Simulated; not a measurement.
**Ba5Sr3Si8 (Sr on 38 % of the Ba sites, one arrangement): unfolded bands**

Wanted: the spectral function A(k,E) of Ba5Sr3Si8 (Sr on 38 % of the Ba sites, one arrangement) along the parent's path.

Method: DFT, PBE, plane-wave PAW, default files, scalar-relativistic, in the first sound run; inputs show where later runs differ.

The structure was built from a prototype and need not be the compound's stable phase.

### Step 1. The structure

Symmetry: Cm, No. 8, monoclinic system. Conventional cell: a = 18.917 Å, b = 8.194 Å, c = 6.355 Å, α = 90.00°, β = 105.28°, γ = 90.00°. Sr has 7 Si at 3.34 to 3.49 Å nearest. Nearest to Ba lie 7 Si at 3.34 to 3.49 Å. Ba has 7 Si at 3.34 to 3.49 Å nearest. Nearest to Sr lie 7 Si at 3.34 to 3.49 Å. Nearest to Ba lie 7 Si at 3.34 to 3.49 Å. It derives from BaSi. How the cell was made: substitutional alloy; site: Ba; solute: Sr; fraction 0.375; sites picked by the rule 'layered', which a small cell need not show; lattice typed at the start. Farther neighbours are not listed.

### Step 2. Relaxing the atoms

Atoms near a foreign or missing neighbour move off the ideal sites, so they are relaxed first.

input.yaml

```yaml
crystal:
  lattice:
    - [2.476875, 5.8521875, 0.0]
    - [0.0, 0.0, 8.19375]
    - [7.430625, -5.8521875, 4.096875]
  atoms:
    - { symbol: Sr, position: [0.79, 0.09, 0.07] }
    - { symbol: Sr, position: [0.79, 0.59, 0.07] }
    - { symbol: Ba, position: [0.29, 0.34, 0.57] }
    - { symbol: Ba, position: [0.29, 0.84, 0.57] }
    - { symbol: Ba, position: [0.71, 0.16, 0.43] }
    - { symbol: Sr, position: [0.71, 0.66, 0.43] }
    - { symbol: Ba, position: [0.21, 0.41, 0.93] }
    - { symbol: Ba, position: [0.21, 0.91, 0.93] }
    - { symbol: Si, position: [0.343, 0.0155, 0.219] }
    - { symbol: Si, position: [0.343, 0.5155, 0.219] }
    - { symbol: Si, position: [0.843, 0.2655, 0.719] }
    - { symbol: Si, position: [0.843, 0.7655, 0.719] }
    - { symbol: Si, position: [0.157, 0.2345, 0.281] }
    - { symbol: Si, position: [0.157, 0.7345, 0.281] }
    - { symbol: Si, position: [0.657, 0.4845, 0.781] }
    - { symbol: Si, position: [0.657, 0.9845, 0.781] }
kpoints:
  mp_grid: { grid: [6, 4, 4] }
scf:
  occupations: { method: fermi_dirac, width: 0.05 }
  n_extra_bands: 18
hamiltonian:
  xc: pbe
  pseudopotentials: { kind: paw }
output:
  forces: true
relax:
  f_tol: 0.04
  max_steps: 40
```

Command:

```sh
> dft run input.yaml --threads 4 --pin off --max-ram 12288MiB --backend cpu --events-out ev --progress --plain --runs-dir out
```

Numbers of over 12 decimals in the logs are rounded to 6 here.

What it wrote:

```text
scf.n_extra_bands = 18 over 56 filled bands (N_el = 112.0): the run solves 74 bands
Engine: dft, x86_64-unknown-linux-gnu
Pseudopotentials: kind: paw
Pseudopotential: Sr, paw, valence charge 10, recommended cutoff 420 eV (normal), Sr.paw
Pseudopotential: Ba, paw, valence charge 10, recommended cutoff 420 eV (normal), Ba.paw
Pseudopotential: Si, paw, valence charge 4, recommended cutoff 420 eV (normal), Si.paw
Functional definition: PBE
  parameter kappa = 0.804
  parameter beta = 0.066725
  exchange = pbe_x(kappa = kappa, mu = beta*pi^2/3)
  correlation = pbe_c(beta = beta)
Crystal: 16 atoms, lattice volume = 475.078 Å³
Basis set: ecut = 420 eV, 9313 PW (Γ), exchange–correlation on 90×120×144 points (8 copies of the dense FFT grid, shifted against one another)
Bands: 74, of which v1, the nominal top of the filled ones, is band 56 counted from 1 (55 counted from 0)
Symmetry: 2 space group operations
Space group: Cm (ITA 8), of the structure as read, at distance tolerance 7.8e-5 Å
k-points: 34 of 96 (time reversal used)
Non-local potential: Sr, projectors of the file, l = 0: 3, l = 1: 2, l = 2: 2
Non-local potential: Ba, projectors of the file, l = 0: 3, l = 1: 2, l = 2: 2, l = 3: 2
Non-local potential: Si, projectors of the file, l = 0: 2, l = 1: 2, l = 2: 2
PAW form: soft (Blöchl's): semilocal exchange-correlation on the pseudo side does not see the compensation charge
PAW one-centre angular grid: Sr, 110 points (default); XC on 64 Gauss nodes
PAW one-centre angular grid: Ba, 194 points (default); XC on 64 Gauss nodes
PAW one-centre angular grid: Si, 110 points (default); XC on 64 Gauss nodes
Initial density: superposition of atomic densities (neutral atoms: chi_scale 0, normalization atom), corrected by the library's trained network
Initial wavefunctions: pseudopotential atomic-orbital guess
Functional: x = pbe(κ = 0.804, μ = 0.219515), c = pbe(β = 0.066725)
SCF iter   1: F=—  HF=-45473.894245 eV  |F-HF|=—  |Δ(HF+E_count)|=         —  Δρ=2.01e-3  dr2=4.77e-2  ethr=1.77e-3  ⟨swp⟩=13.7  Hψ=15658  notcnv=0  defer=39
preconditioner: auto → Kerker (q_TF=auto, 2.144 Å⁻¹)  [metal: Δε(μ)=0.048 eV  Ē_g=8.911 eV  σ=0.050 eV  W_gap=0.23  n_scr=84 (ndim 8)  ℏωp=15.0 eV  f_vac=0.000  D(μ)=5.07/eV (n_scr^D=22)]
SCF iter   2: F=—  HF=-45473.890768 eV  |F-HF|=—  |Δ(HF+E_count)|=   3.48e-3  Δρ=1.24e-3  dr2=1.85e-2  ethr=4.26e-5  ⟨swp⟩=1.6  Hψ=3271  notcnv=0  defer=100
SCF iter   3: F=—  HF=-45473.888341 eV  |F-HF|=—  |Δ(HF+E_count)|=   2.43e-3  Δρ=2.21e-4  dr2=6.00e-4  ethr=1.65e-5  ⟨swp⟩=2.0  Hψ=3180  notcnv=0  defer=100
SCF iter   4: F=—  HF=-45473.888336 eV  |F-HF|=—  |Δ(HF+E_count)|=   4.56e-6  Δρ=8.33e-5  dr2=1.05e-4  ethr=5.36e-7  ⟨swp⟩=2.1  Hψ=3778  notcnv=0  defer=100
iter 5 did not close the SCF: its close was put off for the readings that it lacked (scf_convergence_deferred on its scf_iter line)
SCF iter   5: F=-45473.888335 eV  HF=-45473.888337 eV  |F-HF|=1.61e-6  |Δ(HF+E_count)|=   4.81e-7  Δρ=2.58e-5  dr2=7.34e-6  ethr=9.37e-8  ⟨swp⟩=2.6  Hψ=4190  notcnv=0  defer=100
SCF iter   6: F=-45473.888337 eV  HF=-45473.888337 eV  |F-HF|=5.50e-8  |Δ(HF+E_count)|=   3.96e-7  Δρ=6.83e-6  dr2=4.71e-7  ethr=6.55e-9  ⟨swp⟩=3.0  Hψ=7582  notcnv=0
SCF 1 converged in 6 iterations: F = -45473.888337 eV  dr2 = 4.71e-7
  greatest PAW one-centre occupation: 0.987 electrons in one spin orbital (limit 2), on the Sr atom at site 1 (counted from 0), in its partial waves of l = 0
relax step   1: F+E_penalty+E_count = -45473.88833720 eV  Δ(F+E_penalty+E_count) = +0.000e0 eV  max|allowed force component| = 3.040e-1 eV/Å  Δτ_max = 0.0000 Å  (6 SCF iters, dr2 threshold 4.00e-5 eV, accepted)
Initial density: handed on by an earlier stage of this run
Initial wavefunctions: those handed on with the density
iter 1 solved again at ethr=7.67e-5 eV; its pass at ethr=3.10e-3 eV (dr2=8.60e-2 eV) is discarded
SCF iter   1: F=—  HF=-45473.987525 eV  |F-HF|=—  |Δ(HF+E_count)|=         —  Δρ=2.77e-3  dr2=9.01e-2  ethr=7.67e-5  ⟨swp⟩=2.0  Hψ=10847  notcnv=0  defer=159
preconditioner: auto → Kerker (q_TF=auto, 2.144 Å⁻¹)  [metal: Δε(μ)=0.016 eV  Ē_g=8.934 eV  σ=0.050 eV  W_gap=0.08  n_scr=84 (ndim 8)  ℏωp=15.0 eV  f_vac=0.000  D(μ)=4.96/eV (n_scr^D=18)]
SCF iter   2: F=—  HF=-45473.977861 eV  |F-HF|=—  |Δ(HF+E_count)|=   9.66e-3  Δρ=1.68e-3  dr2=4.03e-2  ethr=7.67e-5  ⟨swp⟩=1.0  Hψ=2357  notcnv=0  defer=159
SCF iter   3: F=—  HF=-45473.970558 eV  |F-HF|=—  |Δ(HF+E_count)|=   7.30e-3  Δρ=2.81e-4  dr2=9.76e-4  ethr=3.60e-5  ⟨swp⟩=2.0  Hψ=2990  notcnv=0  defer=159
SCF iter   4: F=—  HF=-45473.970604 eV  |F-HF|=—  |Δ(HF+E_count)|=   4.65e-5  Δρ=7.83e-5  dr2=1.29e-4  ethr=8.72e-7  ⟨swp⟩=2.4  Hψ=4135  notcnv=0  defer=159
SCF iter   5: F=—  HF=-45473.970594 eV  |F-HF|=—  |Δ(HF+E_count)|=   1.04e-5  Δρ=3.31e-5  dr2=1.16e-5  ethr=1.15e-7  ⟨swp⟩=2.0  Hψ=4049  notcnv=0  defer=159
SCF iter   6: F=-45473.970593 eV  HF=-45473.970594 eV  |F-HF|=7.98e-7  |Δ(HF+E_count)|=   2.23e-7  Δρ=9.72e-6  dr2=1.74e-6  ethr=5.16e-9  ⟨swp⟩=4.7  Hψ=8492  notcnv=0
SCF 2 converged in 6 iterations: F = -45473.970593 eV  dr2 = 1.74e-6
relax step   2: F+E_penalty+E_count = -45473.97059295 eV  Δ(F+E_penalty+E_count) = -8.226e-2 eV  max|allowed force component| = 6.403e-2 eV/Å  Δτ_max = 0.1191 Å  (6 SCF iters, dr2 threshold 5.78e-6 eV, accepted)
SCF iter   1: F=—  HF=-45473.977294 eV  |F-HF|=—  |Δ(HF+E_count)|=         —  Δρ=5.91e-4  dr2=7.21e-3  ethr=2.83e-5  ⟨swp⟩=4.3  Hψ=5252  notcnv=0  defer=152
preconditioner: auto → Kerker (q_TF=auto, 2.144 Å⁻¹)  [metal: Δε(μ)=0.007 eV  Ē_g=8.948 eV  σ=0.050 eV  W_gap=0.04  n_scr=84 (ndim 8)  ℏωp=15.0 eV  f_vac=0.000  D(μ)=4.82/eV (n_scr^D=18)]
SCF iter   2: F=—  HF=-45473.976671 eV  |F-HF|=—  |Δ(HF+E_count)|=   6.23e-4  Δρ=3.70e-4  dr2=3.32e-3  ethr=6.44e-6  ⟨swp⟩=1.0  Hψ=2924  notcnv=0  defer=152
SCF iter   3: F=—  HF=-45473.976075 eV  |F-HF|=—  |Δ(HF+E_count)|=   5.96e-4  Δρ=7.52e-5  dr2=5.72e-5  ethr=2.96e-6  ⟨swp⟩=2.0  Hψ=2908  notcnv=0  defer=152
SCF iter   4: F=—  HF=-45473.975982 eV  |F-HF|=—  |Δ(HF+E_count)|=   9.31e-5  Δρ=1.88e-5  dr2=7.87e-6  ethr=5.10e-8  ⟨swp⟩=3.1  Hψ=4015  notcnv=0  defer=152
SCF iter   5: F=—  HF=-45473.975981 eV  |F-HF|=—  |Δ(HF+E_count)|=   3.37e-7  Δρ=6.08e-6  dr2=5.37e-7  ethr=7.02e-9  ⟨swp⟩=2.3  Hψ=3097  notcnv=0  defer=152
SCF iter   6: F=-45473.975981 eV  HF=-45473.975981 eV  |F-HF|=1.83e-8  |Δ(HF+E_count)|=   9.01e-8  Δρ=1.96e-6  dr2=6.11e-8  ethr=8.93e-11  ⟨swp⟩=5.0  Hψ=9035  notcnv=0
SCF 3 converged in 6 iterations: F = -45473.975981 eV  dr2 = 6.11e-8
relax step   3: F+E_penalty+E_count = -45473.97598141 eV  Δ(F+E_penalty+E_count) = -5.388e-3 eV  max|allowed force component| = 1.373e-2 eV/Å  Δτ_max = 0.0177 Å  (6 SCF iters, accepted)
SCF converged after 6 iterations
Free energy (F): -45473.975981 eV
Harris-Foulkes:  -45473.975981 eV  (|F-HF|=1.83e-8)
Internal energy: -45473.935675 eV  (E = F + TS)
E sigma→0 (E₀):  -45473.955828 eV
Entropy (-TS):   -0.040306 eV (-2.519 meV/atom)
Fermi energy:    8.258358 eV
--- Per-component energies (eV) ---
  E_band       = -456.922586
  E_kinetic    = 1899.399402
  E_local      = -3560.838648  (includes V_loc(G=0)·N_el)
  E_nonlocal   = 1096.481590
  E_hartree    = 983.821496
  E_xc         = -1803.306808
  E_vxc        = -1540.719561  (∫ρ·V_xc dr)
  E_paw        = -38313.777998  (= ΣΔE_a)
  E_vpaw       = -318.886986  (= ΣTr[D̂ρ^β])
  E_aug_tail   = 0.000040  (compensation charges beyond the density's cutoff)
  E_ewald      = -5775.714749
  E_smearing   = -0.040306  (= −TS)
  E_closure    = -0.000000  (closes the sum)
  Σ components = -45473.975981   (vs F -45473.975981, Δ=0.00e0)
--- Forces (eV/Å), atoms counted from 1 ---
  atom   1  Sr    -0.00371975     0.00403079     0.01021792
  atom   2  Sr    -0.00371975     0.00403079    -0.01021792
  atom   3  Ba    -0.00309343     0.00710552     0.00715795
  atom   4  Ba    -0.00309343     0.00710552    -0.00715795
  atom   5  Ba    -0.00550800     0.00403367    -0.00000000
  atom   6  Sr     0.00047725    -0.00616200    -0.00000000
  atom   7  Ba     0.00692273     0.00593189     0.00000000
  atom   8  Ba     0.00251879    -0.00046676     0.00000000
  atom   9  Si     0.00373408    -0.01372590     0.01067468
  atom  10  Si     0.00373408    -0.01372590    -0.01067468
  atom  11  Si    -0.01033817     0.00329445    -0.00052915
  atom  12  Si    -0.01033817     0.00329445     0.00052915
  atom  13  Si     0.00111616     0.00138231    -0.00000000
  atom  14  Si    -0.00017008     0.00688333    -0.00000000
  atom  15  Si     0.00777239    -0.00066641     0.00000000
  atom  16  Si     0.01372650    -0.01235459    -0.00000000
  max |Σ_I F_I| component: 2.12e-5 eV/Å
--- Relaxed structure (3 steps of the walk, 3 accepted, 0 SCFs on fresh bases) ---
  F+E_penalty+E_count = -45473.97598141 eV   max|allowed force component| = 1.373e-2 eV/Å
  atoms:
    - { symbol: Sr, position: [0.801951, 0.089407, 0.067959] }
    - { symbol: Sr, position: [0.801951, 0.592634, 0.067959] }
    - { symbol: Ba, position: [0.281865, 0.338646, 0.571548] }
    - { symbol: Ba, position: [0.281865, 0.839806, 0.571548] }
    - { symbol: Ba, position: [0.712597, 0.160941, 0.428118] }
    - { symbol: Sr, position: [0.693211, 0.658541, 0.432917] }
    - { symbol: Ba, position: [0.216761, 0.411017, 0.927966] }
    - { symbol: Ba, position: [0.218554, 0.910893, 0.928213] }
    - { symbol: Si, position: [0.341226, 0.012999, 0.218424] }
    - { symbol: Si, position: [0.341226, 0.518577, 0.218424] }
    - { symbol: Si, position: [0.837367, 0.266413, 0.721605] }
    - { symbol: Si, position: [0.837367, 0.761981, 0.721605] }
    - { symbol: Si, position: [0.160902, 0.237343, 0.275314] }
    - { symbol: Si, position: [0.152225, 0.734931, 0.280137] }
    - { symbol: Si, position: [0.657817, 0.482772, 0.784456] }
    - { symbol: Si, position: [0.663117, 0.983097, 0.783805] }
```

The job ended after 67 s (4 threads of Intel Xeon Platinum 8375C at 2.90GHz (Ice Lake), shared host; peak memory 1.5 GiB; 4.2 min of CPU time).

Step by step:

| step | energy less that of the first step (eV) | largest force component (eV/Å) |
| --- | --- | --- |
| 1 | 0.0000 | 0.3040 |
| 2 | -0.0823 | 0.0640 |
| 3 | -0.0876 | 0.0137 |

Forces are held to the 2 operations that the run works with; a distortion that breaks them can't arise in this run.

The atoms that moved most (Å):

| atom | dx | dy | dz | length |
| --- | --- | --- | --- | --- |
| Sr6 | -0.020 | -0.115 | 0.000 | 0.117 |
| Sr1 | 0.014 | 0.082 | -0.013 | 0.084 |
| Sr2 | 0.014 | 0.082 | 0.013 | 0.084 |
| Si13 | -0.033 | 0.056 | 0.000 | 0.065 |
| Ba8 | 0.008 | 0.061 | 0.000 | 0.061 |
| Ba4 | -0.009 | -0.057 | 0.005 | 0.058 |
| Ba3 | -0.009 | -0.057 | -0.005 | 0.058 |
| Si12 | 0.005 | -0.048 | -0.018 | 0.052 |

The relaxed structure:

```cif
data_structure
_symmetry_space_group_name_H-M 'P 1'
_symmetry_Int_Tables_number 1
_cell_length_a 6.3548
_cell_length_b 8.1937
_cell_length_c 10.3076
_cell_angle_alpha 66.580
_cell_angle_beta 103.997
_cell_angle_gamma 90.000
_cell_volume 475.08
loop_
_atom_site_label
_atom_site_type_symbol
_atom_site_fract_x
_atom_site_fract_y
_atom_site_fract_z
_atom_site_occupancy
Sr1 Sr 0.80195 0.08941 0.06796 1
Sr2 Sr 0.80195 0.59263 0.06796 1
Ba3 Ba 0.28187 0.33865 0.57155 1
Ba4 Ba 0.28187 0.83981 0.57155 1
Ba5 Ba 0.71260 0.16094 0.42812 1
Sr6 Sr 0.69321 0.65854 0.43292 1
Ba7 Ba 0.21676 0.41102 0.92797 1
Ba8 Ba 0.21855 0.91089 0.92821 1
Si9 Si 0.34123 0.01300 0.21842 1
Si10 Si 0.34123 0.51858 0.21842 1
Si11 Si 0.83737 0.26641 0.72161 1
Si12 Si 0.83737 0.76198 0.72161 1
Si13 Si 0.16090 0.23734 0.27531 1
Si14 Si 0.15222 0.73493 0.28014 1
Si15 Si 0.65782 0.48277 0.78446 1
Si16 Si 0.66312 0.98310 0.78381 1
```

Numbers from this step:

```
free energy             : -45473.9760 eV
energy at zero smearing : -45473.9558 eV
smearing term TS        : 0.04031 eV
Fermi energy            : 8.258 eV
symmetry operations     : 2
```

The relaxation ends 5.5 meV an atom lower, with a largest force component of 0.014 eV/Å.

(Continued in part 2 of 3.)

[Logs are printed without paths, hosts, clocks, repeated set-up lines and the standing remarks that a program may print on its own settings, such as how far it seeks lower states.]

[Hosts, paths, dates, database ids (printed as entryN), source tags and the programs' standing remarks are cut or masked in the printed files.]

[Maps of the electrostatic potential energy from the program leave out the sawtooth potential of an applied field or a dipole correction, so their vacuum need not be flat; work functions include it.]
